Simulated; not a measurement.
# The 2H-WTe2 monolayer between two gates

Wanted: Fermi level and gate voltage of the 2H-WTe2 monolayer as it is charged.

Calculated with an electronic-structure code; plane-wave DFT, PBE-D3(BJ), built-in PAW.

### 1. Set-up

The cell holds 3 atoms: 2 Te and 1 W. Its edges and angles: a = 3.550 Å, b = 3.550 Å, c = 38.984 Å, α = 90.0°, β = 90.0°, γ = 120.0°. Vacuum lies along c.

### 2. Relaxation

The starting cell is a guess, so the in-plane lattice and the atoms are relaxed first, with the slab cut off from its images along the normal.

input.yaml reads:

```yaml
crystal:
  lattice:
    - [3.55, 0.0, 0.0]
    - [-1.775, 3.0743901834, 0.0]
    - [0.0, 0.0, 38.9836318417]
  atoms:
    - { symbol: Te, position: [0.3333333333, 0.6666666667, 0.4489063531] }
    - { symbol: W, position: [0.0, 0.0, 0.5] }
    - { symbol: Te, position: [0.3333333333, 0.6666666667, 0.5510936469] }
  periodic: [true, true, false]
kpoints:
  mp_grid: { grid: [12, 12, 1] }
hamiltonian:
  xc: pbe
  dispersion: d3bj
scf:
  occupations: { method: fermi_dirac, width: 0.05 }
  convergence: { dr2_threshold: 1.0e-09 }
relax:
  f_tol: 0.004
  max_steps: 90
  cell: {}
output:
  write_potential: true
  write_density: true
  volumetric_format: npy
```

The run is started by

```sh
$ dft run input.yaml --threads 8 --pin off --max-ram 16384MiB --backend cpu --events-out ev --progress --plain --runs-dir out
```

Numbers of over 12 decimals in the logs are rounded to 6 here.

What it wrote:

```text
Warning: relax.cell: scf.convergence.dr2_threshold = 1e-9 eV is looser than the 1.53419757502e-10 eV advised for a relaxation that steers and ends on the stress (1e-10 eV for each atom of the cell: 3, times the square of relax.cell.stress_2d_tol = 0.05 N/m over 14.0 Å (the atoms' height at the walk's start and 5 Å past either face), 3.576e-2 GPa, over a crystal's default 0.05). What an SCF threshold leaves in a stress goes as its square root, and in the free energy as the threshold itself, and one threshold admits the most on a small cell: [figures from the program's tests cut] Set scf.convergence.dr2_threshold to 1.53419757502e-10 eV or tighter. [rest of the remark cut]
Engine: dft, aarch64-unknown-linux-gnu
Pseudopotentials: kind: paw
Pseudopotential: Te, paw, valence charge 16, recommended cutoff 420 eV (normal), Te.paw
Pseudopotential: W, paw, valence charge 14, recommended cutoff 420 eV (normal), W.paw
Functional definition: PBE
  parameter kappa = 0.804
  parameter beta = 0.066725
  exchange = pbe_x(kappa = kappa, mu = beta*pi^2/3)
  correlation = pbe_c(beta = beta)
Crystal: 3 atoms, lattice volume = 425.471 Å³
Basis set: ecut = 420 eV, 8213 PW (Γ), exchange–correlation on 48×48×540 points (8 copies of the dense FFT grid, shifted against one another)
Bands: 28, of which v1, the nominal top of the filled ones, is band 23 counted from 1 (22 counted from 0)
Symmetry: 12 space group operations
Space group: P-6m2 (ITA 187), of the structure as read, at distance tolerance 7.5e-5 Å
k-points: 19 of 144 (time reversal used)
Non-local potential: Te, projectors of the file, l = 0: 2, l = 1: 2, l = 2: 2, l = 3: 2
Non-local potential: W, projectors of the file, l = 0: 3, l = 1: 2, l = 2: 2, l = 3: 1
PAW form: soft (Blöchl's): semilocal exchange-correlation on the pseudo side does not see the compensation charge
PAW one-centre angular grid: Te, 590 points (default); XC on 64 Gauss nodes
PAW one-centre angular grid: W, 590 points (default); XC on 64 Gauss nodes
Initial density: superposition of atomic densities (neutral atoms: chi_scale 0, normalization atom), corrected by the library's trained network
Initial wavefunctions: pseudopotential atomic-orbital guess
Functional: x = pbe(κ = 0.804, μ = 0.219515), c = pbe(β = 0.066725)
SCF iter   1: F=—  HF=-24345.652288 eV  |F-HF|=—  |Δ(HF+E_count)|=         —  Δρ=1.99e-3  dr2=1.56e-2  ethr=1.77e-3  ⟨swp⟩=15.0  Hψ=3917  notcnv=0
preconditioner: auto → Resta (q_TF=auto, 1.883 Å⁻¹)  ε∞=2.2  [insulator: Δε(μ)=0.926 eV  Ē_g=6.973 eV  σ=0.050 eV  W_gap=1.00  n_scr=22 (ndim 8)  ℏωp=7.6 eV  f_vac=0.787  D(μ)=0.00/eV (n_scr^D=0)  ε∞_Penn≈2.2  vacuum switching on, ρ_ref=3.5e-3 e/Å³]
SCF iter   2: F=—  HF=-24345.655041 eV  |F-HF|=—  |Δ(HF+E_count)|=   2.75e-3  Δρ=1.05e-3  dr2=5.04e-3  ethr=3.40e-5  ⟨swp⟩=3.4  Hψ=1315  notcnv=0  defer=2
SCF iter   3: F=—  HF=-24345.658244 eV  |F-HF|=—  |Δ(HF+E_count)|=   3.20e-3  Δρ=9.54e-4  dr2=1.56e-2  ethr=1.10e-5  ⟨swp⟩=3.1  Hψ=914  notcnv=0  defer=2  recentre
SCF iter   4: F=—  HF=-24345.657042 eV  |F-HF|=—  |Δ(HF+E_count)|=   1.20e-3  Δρ=2.14e-4  dr2=2.60e-4  ethr=1.10e-5  ⟨swp⟩=2.8  Hψ=811  notcnv=0  defer=2
SCF iter   5: F=—  HF=-24345.657109 eV  |F-HF|=—  |Δ(HF+E_count)|=   6.68e-5  Δρ=4.91e-5  dr2=1.44e-5  ethr=5.66e-7  ⟨swp⟩=3.2  Hψ=922  notcnv=0  defer=2
SCF iter   6: F=—  HF=-24345.657107 eV  |F-HF|=—  |Δ(HF+E_count)|=   1.94e-6  Δρ=1.44e-5  dr2=2.93e-6  ethr=3.13e-8  ⟨swp⟩=3.5  Hψ=1115  notcnv=0  defer=2
SCF iter   7: F=—  HF=-24345.657123 eV  |F-HF|=—  |Δ(HF+E_count)|=   1.61e-5  Δρ=4.27e-6  dr2=2.46e-7  ethr=6.36e-9  ⟨swp⟩=2.2  Hψ=687  notcnv=0  defer=2
SCF iter   8: F=-24345.657123 eV  HF=-24345.657123 eV  |F-HF|=2.19e-9  |Δ(HF+E_count)|=   3.51e-8  Δρ=4.30e-7  dr2=6.15e-10  ethr=2.17e-12  ⟨swp⟩=13.3  Hψ=5206  notcnv=0
SCF 1 converged in 8 iterations: F = -24345.657123 eV  dr2 = 6.15e-10
  greatest PAW one-centre occupation: 1.000 electrons in one spin orbital (limit 2), on the W atom at site 1 (counted from 0), in its partial waves of l = 0
relax step   1: F+E_penalty+E_count = -24345.65712298 eV  Δ(F+E_penalty+E_count) = +0.000e0 eV  max|allowed force component| = 2.089e0 eV/Å  Δτ_max = 0.0000 Å  P = -5.402 N/m  Ω = 425.471 Å³  fix = [c, alpha, beta]  reactions: c -0.000 N/m  (8 SCF iters, accepted)
Crystal: 3 atoms, lattice volume = 420.951 Å³
Basis set: ecut = 420 eV, 8129 PW (Γ), exchange–correlation on 48×48×540 points (8 copies of the dense FFT grid, shifted against one another)
Initial density: handed on by an earlier stage of this run
Initial wavefunctions: those handed on with the density
iter 1 solved again at ethr=7.47e-4 eV; its pass at ethr=3.10e-3 eV (dr2=3.44e-1 eV) is discarded
SCF iter   1: F=—  HF=-24346.130466 eV  |F-HF|=—  |Δ(HF+E_count)|=         —  Δρ=6.44e-3  dr2=3.48e-1  ethr=7.47e-4  ⟨swp⟩=2.0  Hψ=4071  notcnv=0
preconditioner: auto → Resta (q_TF=auto, 1.886 Å⁻¹)  ε∞=2.0  [insulator: Δε(μ)=0.999 eV  Ē_g=7.529 eV  σ=0.050 eV  W_gap=1.00  n_scr=22 (ndim 8)  ℏωp=7.7 eV  f_vac=0.798  D(μ)=0.00/eV (n_scr^D=0)  ε∞_Penn≈2.0  vacuum switching on, ρ_ref=4.1e-3 e/Å³]
SCF iter   2: F=—  HF=-24346.143882 eV  |F-HF|=—  |Δ(HF+E_count)|=   1.34e-2  Δρ=5.48e-3  dr2=5.16e-1  ethr=7.47e-4  ⟨swp⟩=4.1  Hψ=958  notcnv=0
SCF iter   3: F=—  HF=-24346.080479 eV  |F-HF|=—  |Δ(HF+E_count)|=   6.34e-2  Δρ=2.13e-3  dr2=1.69e-2  ethr=7.47e-4  ⟨swp⟩=3.9  Hψ=1077  notcnv=0  defer=3
SCF iter   4: F=—  HF=-24346.076515 eV  |F-HF|=—  |Δ(HF+E_count)|=   3.96e-3  Δρ=4.73e-4  dr2=5.93e-4  ethr=3.67e-5  ⟨swp⟩=3.3  Hψ=931  notcnv=0  defer=3
SCF iter   5: F=—  HF=-24346.076490 eV  |F-HF|=—  |Δ(HF+E_count)|=   2.50e-5  Δρ=1.01e-4  dr2=5.88e-5  ethr=1.29e-6  ⟨swp⟩=3.8  Hψ=1161  notcnv=0  defer=3
SCF iter   6: F=—  HF=-24346.076507 eV  |F-HF|=—  |Δ(HF+E_count)|=   1.76e-5  Δρ=2.16e-5  dr2=2.92e-6  ethr=1.28e-7  ⟨swp⟩=3.1  Hψ=807  notcnv=0  defer=3
SCF iter   7: F=—  HF=-24346.076525 eV  |F-HF|=—  |Δ(HF+E_count)|=   1.71e-5  Δρ=3.38e-6  dr2=8.33e-8  ethr=6.35e-9  ⟨swp⟩=3.2  Hψ=979  notcnv=0  defer=3
SCF iter   8: F=—  HF=-24346.076525 eV  |F-HF|=—  |Δ(HF+E_count)|=   6.08e-8  Δρ=8.23e-7  dr2=4.08e-9  ethr=1.81e-10  ⟨swp⟩=3.2  Hψ=1160  notcnv=0  defer=3
SCF iter   9: F=-24346.076525 eV  HF=-24346.076525 eV  |F-HF|=1.32e-9  |Δ(HF+E_count)|=   9.77e-9  Δρ=1.89e-7  dr2=2.32e-10  ethr=2.17e-12  ⟨swp⟩=13.0  Hψ=4249  notcnv=0
SCF 2 converged in 9 iterations: F = -24346.076525 eV  dr2 = 2.32e-10
  greatest PAW one-centre occupation: 0.999 electrons in one spin orbital (limit 2), on the W atom at site 1 (counted from 0), in its partial waves of l = 0
relax step   2: F+E_penalty+E_count = -24346.07652459 eV  Δ(F+E_penalty+E_count) = -4.194e-1 eV  max|allowed force component| = 2.921e-1 eV/Å  Δτ_max = 0.1959 Å  P = -0.044 N/m  Ω = 420.951 Å³  energy of the carried Pulay correction = +1.614e-4 eV  fix = [c, alpha, beta]  reactions: c -0.000 N/m  (9 SCF iters, accepted)
Crystal: 3 atoms, lattice volume = 416.160 Å³
Basis set: ecut = 420 eV, 8081 PW (Γ), exchange–correlation on 48×48×540 points (8 copies of the dense FFT grid, shifted against one another)
iter 1 solved again at ethr=6.91e-6 eV; its pass at ethr=3.10e-3 eV (dr2=3.18e-3 eV) is discarded
SCF iter   1: F=—  HF=-24346.085395 eV  |F-HF|=—  |Δ(HF+E_count)|=         —  Δρ=8.58e-4  dr2=3.14e-3  ethr=6.91e-6  ⟨swp⟩=3.1  Hψ=4006  notcnv=0
preconditioner: auto → Resta (q_TF=auto, 1.890 Å⁻¹)  ε∞=2.0  [insulator: Δε(μ)=1.214 eV  Ē_g=7.571 eV  σ=0.050 eV  W_gap=1.00  n_scr=22 (ndim 8)  ℏωp=7.7 eV  f_vac=0.794  D(μ)=0.00/eV (n_scr^D=0)  ε∞_Penn≈2.0  vacuum switching on, ρ_ref=4.2e-3 e/Å³]
SCF iter   2: F=—  HF=-24346.084739 eV  |F-HF|=—  |Δ(HF+E_count)|=   6.56e-4  Δρ=3.99e-4  dr2=9.08e-4  ethr=6.83e-6  ⟨swp⟩=3.5  Hψ=1025  notcnv=0
SCF iter   3: F=—  HF=-24346.084815 eV  |F-HF|=—  |Δ(HF+E_count)|=   7.65e-5  Δρ=3.57e-4  dr2=1.59e-3  ethr=1.97e-6  ⟨swp⟩=3.1  Hψ=912  notcnv=0
SCF iter   4: F=—  HF=-24346.084634 eV  |F-HF|=—  |Δ(HF+E_count)|=   1.81e-4  Δρ=1.09e-4  dr2=3.15e-5  ethr=1.97e-6  ⟨swp⟩=2.7  Hψ=731  notcnv=0
SCF iter   5: F=—  HF=-24346.084641 eV  |F-HF|=—  |Δ(HF+E_count)|=   7.43e-6  Δρ=2.03e-5  dr2=2.56e-6  ethr=6.85e-8  ⟨swp⟩=3.7  Hψ=1011  notcnv=0
SCF iter   6: F=—  HF=-24346.084660 eV  |F-HF|=—  |Δ(HF+E_count)|=   1.87e-5  Δρ=4.00e-6  dr2=2.35e-7  ethr=5.56e-9  ⟨swp⟩=3.1  Hψ=930  notcnv=0
SCF iter   7: F=—  HF=-24346.084660 eV  |F-HF|=—  |Δ(HF+E_count)|=   2.12e-8  Δρ=1.30e-6  dr2=1.89e-8  ethr=5.11e-10  ⟨swp⟩=3.2  Hψ=872  notcnv=0
SCF iter   8: F=-24346.084660 eV  HF=-24346.084660 eV  |F-HF|=1.24e-9  |Δ(HF+E_count)|=   9.88e-9  Δρ=1.50e-7  dr2=1.30e-10  ethr=2.17e-12  ⟨swp⟩=12.5  Hψ=4944  notcnv=0
SCF 3 converged in 8 iterations: F = -24346.084660 eV  dr2 = 1.30e-10
relax step   3: F+E_penalty+E_count = -24346.08466000 eV  Δ(F+E_penalty+E_count) = -8.135e-3 eV  max|allowed force component| = 7.355e-2 eV/Å  Δτ_max = 0.0327 Å  P = -0.197 N/m  Ω = 416.160 Å³  energy of the carried Pulay correction = +3.344e-4 eV  fix = [c, alpha, beta]  reactions: c -0.000 N/m  (8 SCF iters, accepted)
[...]
relax step   4: F+E_penalty+E_count = -24346.08505429 eV  Δ(F+E_penalty+E_count) = -3.943e-4 eV  max|allowed force component| = 2.308e-3 eV/Å  Δτ_max = 0.0044 Å  P = -0.007 N/m  Ω = 415.865 Å³  energy of the carried Pulay correction = +3.451e-4 eV  fix = [c, alpha, beta]  reactions: c -0.000 N/m  (7 SCF iters, accepted)
Initial wavefunctions: pseudopotential atomic-orbital guess (no wavefunctions were taken with the density)
iter 1 solved again at ethr=3.56e-8 eV; its pass at ethr=3.10e-3 eV (dr2=1.64e-5 eV) is discarded
SCF iter   1: F=—  HF=-24346.084650 eV  |F-HF|=—  |Δ(HF+E_count)|=         —  Δρ=1.48e-5  dr2=1.27e-7  ethr=3.56e-8  ⟨swp⟩=7.7  Hψ=6656  notcnv=0
preconditioner: auto → Resta (q_TF=auto, 1.890 Å⁻¹)  ε∞=2.0  [insulator: Δε(μ)=1.199 eV  Ē_g=7.578 eV  σ=0.050 eV  W_gap=1.00  n_scr=22 (ndim 8)  ℏωp=7.7 eV  f_vac=0.795  D(μ)=0.00/eV (n_scr^D=0)  ε∞_Penn≈2.0  vacuum switching on, ρ_ref=4.2e-3 e/Å³]
SCF iter   2: F=—  HF=-24346.084677 eV  |F-HF|=—  |Δ(HF+E_count)|=   2.70e-5  Δρ=7.42e-6  dr2=3.53e-8  ethr=2.76e-10  ⟨swp⟩=3.9  Hψ=1355  notcnv=0
SCF iter   3: F=—  HF=-24346.084677 eV  |F-HF|=—  |Δ(HF+E_count)|=   4.48e-8  Δρ=2.23e-6  dr2=6.00e-8  ethr=7.67e-11  ⟨swp⟩=2.9  Hψ=1126  notcnv=0
SCF iter   4: F=—  HF=-24346.084677 eV  |F-HF|=—  |Δ(HF+E_count)|=   6.43e-9  Δρ=1.01e-6  dr2=4.28e-9  ethr=7.67e-11  ⟨swp⟩=3.1  Hψ=809  notcnv=0
SCF iter   5: F=-24346.084677 eV  HF=-24346.084677 eV  |F-HF|=3.06e-10  |Δ(HF+E_count)|=  4.04e-10  Δρ=2.37e-7  dr2=8.14e-11  ethr=2.17e-12  ⟨swp⟩=15.9  Hψ=5067  notcnv=0
SCF 5 converged in 5 iterations: F = -24346.084677 eV  dr2 = 8.14e-11
relax step   5: F+E_penalty+E_count = -24346.08467731 eV  Δ(F+E_penalty+E_count) = +3.770e-4 eV  max|allowed force component| = 2.249e-3 eV/Å  Δτ_max = 0.0000 Å  P = -0.005 N/m  Ω = 415.865 Å³  fix = [c, alpha, beta]  reactions: c -0.000 N/m  stress off target by 5.19e-3 N/m on what of the cell is left free  SCF on the basis re-selected at this cell (its energy is not comparable with the rows above)  (5 SCF iters)
basis re-selected at this cell: Δ(F+E_penalty+E_count) = +3.770e-4 eV, ΔP = +0.002 N/m vs the last step (what re-selecting the basis moved, of the pressure what is left beyond the Pulay correction that the steps carried, after the strain that the cell walked since its last selection, with what the two solves' SCF thresholds leave and, on support functions, any second-order correction that the steps lacked; it is no m [...]
SCF converged after 5 iterations
Free energy (F): -24346.084677 eV
Harris-Foulkes:  -24346.084677 eV  (|F-HF|=3.06e-10)
Internal energy: -24346.084677 eV  (E = F + TS)
E sigma→0 (E₀):  -24346.084677 eV
Entropy (-TS):   -0.000000 eV (-0.000 meV/atom)
Fermi energy:    -4.053352 eV
--- Per-component energies (eV) ---
  E_band       = -1404.848356
  E_kinetic    = 813.198598
  E_local      = -144734.201822  (includes V_loc(G=0)·N_el)
  E_nonlocal   = -618.296997
  E_hartree    = 72234.461544
  E_xc         = -515.790715
  E_vxc        = -447.528716  (∫ρ·V_xc dr)
  E_paw        = -17888.508809  (= ΣΔE_a)
  E_vpaw       = -886.941461  (= ΣTr[D̂ρ^β])
  E_aug_tail   = -0.000401  (compensation charges beyond the density's cutoff)
  E_ewald      = 66364.219637
  E_disp       = -1.165713  (pairwise vdW)
  E_smearing   = -0.000000  (= −TS)
  E_closure    = -0.000000  (closes the sum)
  Σ components = -24346.084677   (vs F -24346.084677, Δ=0.00e0)
--- Forces (eV/Å), atoms counted from 1 ---
  atom   1  Te    -0.00000000    -0.00000000     0.00224901
  atom   2  W      0.00000000     0.00000000     0.00000000
  atom   3  Te    -0.00000000    -0.00000000    -0.00224901
  max |Σ_I F_I| component: 3.24e-17 eV/Å
--- 2D stress c σ (N/m, compression-positive) ---
       -0.005195      -0.000000       0.000000
       -0.000000      -0.005195       0.000000
        0.000000       0.000000      -0.000000
  P = ½ c Tr σ = -0.0052 N/m
--- Band table (eV; the first three rows and the last of 19) ---
  k-point 0: bands = [... 19 lower, -6.4019, -5.4814, -5.4814, -5.2790, -1.4602, -1.4602, -1.1955, -1.1955, ... 1 higher]
  k-point 1: bands = [... 19 lower, -6.3152, -5.6317, -5.4980, -5.2795, -1.8312, -1.8164, -1.4050, -1.3446, ... 1 higher]
  k-point 2: bands = [... 19 lower, -6.0723, -5.9932, -5.7117, -5.3502, -2.6592, -2.2675, -1.8737, -1.0948, ... 1 higher]
  k-point 18: bands = [... 19 lower, -7.9349, -7.8502, -6.6064, -4.6433, -3.4445, -2.6370, -1.7209, -0.4586, ... 1 higher]
  the weakly bound empty levels are not read free of the cell's end (no_gap_told)
--- Relaxed structure (4 steps of the walk, 4 accepted, 1 SCFs on fresh bases) ---
  F+E_penalty+E_count = -24346.08467731 eV   max|allowed force component| = 2.249e-3 eV/Å   (the final SCF, on the basis selected at the relaxed cell)
  cell:  # Å, volume = 415.8653 Å³
    - [3.509699, 0, 0]
    - [-1.754850, 3.039489, 0]
    - [0, 0, 38.9836318417]
  atoms:
    - { symbol: Te, position: [0.333333, 0.666667, 0.453208] }
    - { symbol: W, position: [0, -2.878355989888598e-17, 0.5] }
    - { symbol: Te, position: [0.333333, 0.666667, 0.546792] }
```

Elapsed: 27 s, on 8 threads of Arm Neoverse V2, shared host; peak memory 0.98 GiB.

Relaxation path:

```tsv
step	energy less that of the first step (eV)	largest force component (eV/Å)	volume (Å³)
1	0.0000	2.0895	425.47
2	-0.4194	0.2921	420.95
3	-0.4275	0.0735	416.16
4	-0.4279	0.0023	415.87
5*	-0.4276	0.0022	415.87
```

Relaxation steps marked * repeat the geometry before them on a plane-wave basis chosen anew for their cell, so energy and pressure can jump there.

The run keeps the 12 symmetry operations that it works with, so distortions that break them were not tested.

```tsv
cell as run	before	after	change
a (Å)	3.550	3.510	-1.1 %
b (Å)	3.550	3.510	-1.1 %
```

The atoms that moved most (Å, along periodic axes as changes of fractional coordinates times the final cell, across vacuum about the mean position):

```tsv
atom	dx	dy	dz	length
Te3	0.000	0.000	-0.168	0.168
Te1	0.000	0.000	0.168	0.168
```

The relaxed structure:

```xyz
3
Lattice="3.5097 0.0000 0.0000 -1.7548 3.0395 0.0000 0.0000 0.0000 38.9836" Properties=species:S:1:pos:R:3
Te    0.0000    2.0263   17.6677
W     0.0000    0.0000   19.4918
Te    0.0000    2.0263   21.3159
```

The lattice constant a goes from 3.550 to 3.510 Å.

(Part 1 of 3 ends here.)

[Logs are printed without paths, hosts, clocks, repeated set-up lines and the standing remarks that a program may print on its own settings, such as how far it seeks lower states.]

[Hosts, paths, dates, database ids (printed as entryN), source tags and the programs' standing remarks are cut or masked in the printed files.]

[Maps of the electrostatic potential energy from the program leave out the sawtooth potential of an applied field or a dipole correction, so their vacuum need not be flat; planar profiles and work functions include it.]
